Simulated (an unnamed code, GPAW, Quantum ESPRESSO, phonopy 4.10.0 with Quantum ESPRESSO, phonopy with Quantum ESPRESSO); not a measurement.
**SrMo (Pm-3m): zone-centre modes from displaced atoms**

Is this structure of SrMo (Pm-3m) stable at the zone centre?

Main program and level: Quantum ESPRESSO 7.5; DFT LDA, plane waves, GBRV ultrasoft pseudopotentials (first level).

Most raw output is cut from this account.

The structure was built from a prototype and need not be the compound's stable phase.

**1. The starting structure**

The structure is cubic, space group Pm-3m (No. 221). The conventional cell has a = 4.063 Å, b = 4.063 Å, c = 4.063 Å, α = 90.00°, β = 90.00°, γ = 90.00°. Mo has 8 Sr at 3.52 Å nearest. Sr has 8 Mo at 3.52 Å nearest. Farther neighbours are not listed.

**2. A probe with smearing**

A cheap run with smearing and empty bands tells whether the crystal has a gap, which sets the smearing width and the k meshes later on.

This step: DFT LDA, scalar-relativistic, plane waves, PAW; PAW set soft_1 (unnamed code).

File input.yaml:

```yaml
crystal:
  lattice:
    - [4.06296208, 0.0, 0.0]
    - [0.0, 4.06296208, 0.0]
    - [0.0, 0.0, 4.06296208]
  atoms:
    - { symbol: Mo, position: [0.0, 0.0, 0.0] }
    - { symbol: Sr, position: [0.5, 0.5, 0.5] }
kpoints:
  mp_grid: { grid: [4, 4, 4] }
hamiltonian:
  xc: lda
  pseudopotentials: { kind: paw, paw: { folder: soft_1 }, xc_functional: pbe }
scf:
  occupations: { method: gaussian, width: 0.1 }
output:
  forces: true
  stress: true
  eigenvalues: true
```

Command:

```console
dft run input.yaml --threads 4 --pin off --max-ram 9216MiB --backend cpu --events-out ev --progress --plain --runs-dir out
```

It took 0.45 s on 4 threads of Arm Neoverse V1, shared host; peak memory 0.29 GiB; 1.2 s of CPU time.

Worked out from the results:

| Quantity | Value |
| --- | --- |
| pressure | -10.94 GPa |
| volume per atom | 33.54 Å³ |
| gap on the k-mesh | 0 eV |

No gap opens on this mesh, so smearing is kept; the start stands at -11 GPa.

**3. The level's own cell, Quantum ESPRESSO LDA**

A level has its own equilibrium cell, which is sought here; levels that aren't relaxed below take the first one's cell. Plane waves with GBRV ultrasoft potentials: the basis doesn't move with the atoms and converges with the cutoff.

This step: DFT LDA, plane waves, GBRV ultrasoft pseudopotentials (Quantum ESPRESSO 7.5).

File relax.py:

```python
import os
import numpy as np
from ase.io import read, write
from ase.calculators.espresso import Espresso, EspressoProfile
from ase.constraints import FixSymmetry
from ase.optimize import BFGS
from ase.filters import FrechetCellFilter

def calculator(label):
    return Espresso(profile=EspressoProfile(command='mpirun -n 4 pw.x -nk 4', pseudo_dir=os.path.abspath('pseudo')), directory=label,
                    pseudopotentials={'Mo': 'Mo.upf', 'Sr': 'Sr.upf'}, kpts=(10, 10, 10),
                    input_data=dict(ecutwfc=54.0, ecutrho=324.0, occupations='smearing', smearing='fd', degauss=0.00735, conv_thr=1e-10,
                                    mixing_beta=0.7, electron_maxstep=200, tprnfor=True, tstress=True, disk_io='none'))

atoms = read('POSCAR')
atoms.set_constraint(FixSymmetry(atoms, symprec=1e-3))
atoms.calc = calculator('relax')
opt = BFGS(FrechetCellFilter(atoms), trajectory='relax.traj')
if not opt.run(fmax=0.002, steps=80):
    raise RuntimeError('relaxation not converged')
print('cell', atoms.cell.cellpar().round(4), 'volume per atom', round(atoms.get_volume() / len(atoms), 4))
```

File POSCAR:

```
Mo Sr
 1.0000000000000000
     4.0629620800000001    0.0000000000000000    0.0000000000000000
     0.0000000000000000    4.0629620800000001    0.0000000000000000
     0.0000000000000000    0.0000000000000000    4.0629620800000001
 Mo  Sr 
   1   1
Direct
  0.0000000000000000  0.0000000000000000  0.0000000000000000
  0.5000000000000000  0.5000000000000000  0.5000000000000000
```

Command:

```console
python relax.py
```

Hardware: 4 MPI ranks.

Relaxation path:

| step | energy less that of the first step (eV) | volume (Å³) |
| --- | --- | --- |
| 1 | 0.0000 | 67.07 |
| 2 | -0.1960 | 64.00 |
| 3 | -0.9356 | 47.41 |
| 4 | -0.9473 | 44.75 |
| 5 | -0.9491 | 45.41 |
| 6 | -0.9491 | 45.38 |

```csv
cell as run,before,after,change
a (Å),4.063,3.567,-12.2 %
b (Å),4.063,3.567,-12.2 %
c (Å),4.063,3.567,-12.2 %
volume (Å³/atom),33.54,22.69,-32.3 %
```

Final coordinates:

```
CELL_PARAMETERS angstrom
3.56697 0.00000 0.00000
0.00000 3.56697 0.00000
0.00000 0.00000 3.56697
ATOMIC_POSITIONS crystal
Mo 0.00000 0.00000 0.00000
Sr 0.50000 0.50000 0.50000
```

Numbers from this step:

```yaml
volume_per_atom: 22.69 Å³
```

The cutoff is raised for this step, since the stress converges more slowly than the forces and a low one would shrink the cell.

**4. Forces on displaced atoms, Quantum ESPRESSO LDA (own cell)**

At the zone centre all cells move alike, so single atoms of the unit cell are moved, by 0.03 Å along the few directions that symmetry leaves unlike.

File forces.py:

```python
import os
import numpy as np
from ase.io import read, write
from ase.calculators.espresso import Espresso, EspressoProfile
from glob import glob

def calculator(label):
    return Espresso(profile=EspressoProfile(command='mpirun -n 4 pw.x -nk 4', pseudo_dir=os.path.abspath('pseudo')), directory=label,
                    pseudopotentials={'Mo': 'Mo.upf', 'Sr': 'Sr.upf'}, kpts=(10, 10, 10),
                    input_data=dict(ecutwfc=40.0, ecutrho=240.0, occupations='smearing', smearing='fd', degauss=0.00735, conv_thr=1e-10,
                                    mixing_beta=0.7, electron_maxstep=200, tprnfor=True, tstress=False, disk_io='none'))

forces = []
for name in sorted(glob('POSCAR-*')):
    atoms = read(name, format='vasp')
    atoms.calc = calculator(name.replace('POSCAR', 'disp'))
    forces.append(atoms.get_forces())
    print(name, 'energy', round(atoms.get_potential_energy(), 6), 'eV  largest force', round(float(abs(forces[-1]).max()), 5), 'eV/A', flush=True)
np.save('forces.npy', np.array(forces))
```

File POSCAR:

```
Mo Sr
 1.0000000000000000
     3.5669723000000002    0.0000000000000000    0.0000000000000000
     0.0000000000000000    3.5669723000000002    0.0000000000000000
     0.0000000000000000    0.0000000000000000    3.5669723000000002
 Mo  Sr 
   1   1
Direct
  0.0000000000000000  0.0000000000000000  0.0000000000000000
  0.5000000000000000  0.5000000000000000  0.5000000000000000
```

File displace.py:

```python
import phonopy
from phonopy.interface.calculator import read_crystal_structure, write_supercells_with_displacements

cell, info = read_crystal_structure('POSCAR', interface_mode='vasp')
ph = phonopy.Phonopy(cell, supercell_matrix=[1, 1, 1], primitive_matrix='P')
ph.generate_displacements(distance=0.03)
write_supercells_with_displacements('vasp', ph.supercell, ph.supercells_with_displacements)
ph.save('phonopy_disp.yaml')
print(len(ph.supercells_with_displacements), 'displaced supercells of', len(ph.supercell), 'atoms')
```

Command:

```console
python displace.py
python forces.py
```

The largest force component is 0.15 eV/Å. The forces are taken at 40 Ry, well under the cutoff of the relaxation, so they carry a larger basis error.

**5. From forces to phonons, Quantum ESPRESSO LDA (own cell)**

Forces over shifts give the constants, symmetry fills in the rest, and the drift of the forces is removed so that the acoustic modes vanish at Γ.

File phonons.py:

```python
import numpy as np
import phonopy

ph = phonopy.load('phonopy_disp.yaml', produce_fc=False, is_nac=False)
f = np.load('forces.npy')
ph.forces = f - f.mean(axis=1, keepdims=True)
ph.produce_force_constants()
ph.symmetrize_force_constants()
ph.run_qpoints([[0, 0, 0]])
print('THz', np.round(ph.qpoints.frequencies[0], 3))
ph.set_irreps([0, 0, 0], degeneracy_tolerance=0.05)
ph.show_irreps()
```

Command:

```console
python phonons.py
```

Worked out from the results:

```
highest optical zone-centre mode (no LO-TO term) : 171.7 cm⁻¹
lowest optical zone-centre mode                  : 171.7 cm⁻¹
```

No LO-TO term; unit eigenvectors of the mass-weighted matrix. The modes at Γ (shares of kinetic energy by element, %):

```
mode  frequency (cm⁻¹)  symmetry  Mo %  Sr %
   1               0.0       T1u    52    48
   2               0.0       T1u    52    48
   3               0.0       T1u    52    48
   4             171.7       T1u    48    52
   5             171.7       T1u    48    52
   6             171.7       T1u    48    52
```

Displacements in mode 6 (171.7 cm⁻¹), the largest set to 1:
```
Mo1  0.00  0.00 -0.91
Sr2  0.00  0.00  1.00
```

The lowest optical mode at Γ lies at 172 cm⁻¹.

**6. Displaced cells, GPAW LDA szp(dzp)**

Atomic orbitals (szp(dzp)) on a grid make a smaller and less complete basis than plane waves.

This step: DFT LDA, scalar-relativistic, numerical atomic orbitals (szp(dzp)), GPAW PAW setups (GPAW 26.7.0).

File forces.py:

```python
import os
import numpy as np
from ase.io import read, write
from gpaw import GPAW, FermiDirac
from glob import glob
from ase.parallel import parprint, world

def calculator(label):
    return GPAW(mode='lcao', basis='szp(dzp)', h=0.14, xc='LDA', kpts={'size': (12, 12, 12), 'gamma': True},
                occupations=FermiDirac(0.1), convergence={'density': 1e-7}, maxiter=200, txt=label + '.txt')

forces = []
for name in sorted(glob('POSCAR-*')):
    atoms = read(name, format='vasp')
    atoms.calc = calculator(name.replace('POSCAR', 'disp'))
    forces.append(atoms.get_forces())
    parprint(name, 'energy', round(atoms.get_potential_energy(), 6), 'eV  largest force', round(float(abs(forces[-1]).max()), 5), 'eV/A', flush=True)
if world.rank == 0:
    np.save('forces.npy', np.array(forces))
```

POSCAR is that of step 4.

displace.py is that of step 4.

Command:

```console
python displace.py
mpirun -n 4 gpaw python forces.py
```

The run was cut off at its time limit.

The time allotted to this level ran out, so this level gives no phonons.

**7. Results**

* space group after relaxation: Pm-3m
* highest optical zone-centre mode (no LO-TO term) (first level): 171.7 cm⁻¹

**Reading.** With Quantum ESPRESSO LDA the optical modes of SrMo at the zone centre lie at 172 cm⁻¹, so it is stable at Γ. No phonons were obtained from GPAW LDA szp(dzp). These are harmonic frequencies at zero temperature: anharmonic shifts and linewidths and thermal expansion are left out. In a metal the frequencies hang on the k mesh and the smearing, most of all near Kohn anomalies. The unnamed code's run uses PAW files made for PBE under another functional. The structure is a hypothetical one, built on a prototype.

[Host names and launcher messages were left out of these logs when they were recorded.]

[Logs are printed without paths, hosts, clocks, repeated set-up lines and the standing remarks that a program may print on its own settings, such as how far it seeks lower states.]

[Hosts, paths, dates, database ids (printed as entryN), source tags and the programs' standing remarks are cut or masked in the printed files.]
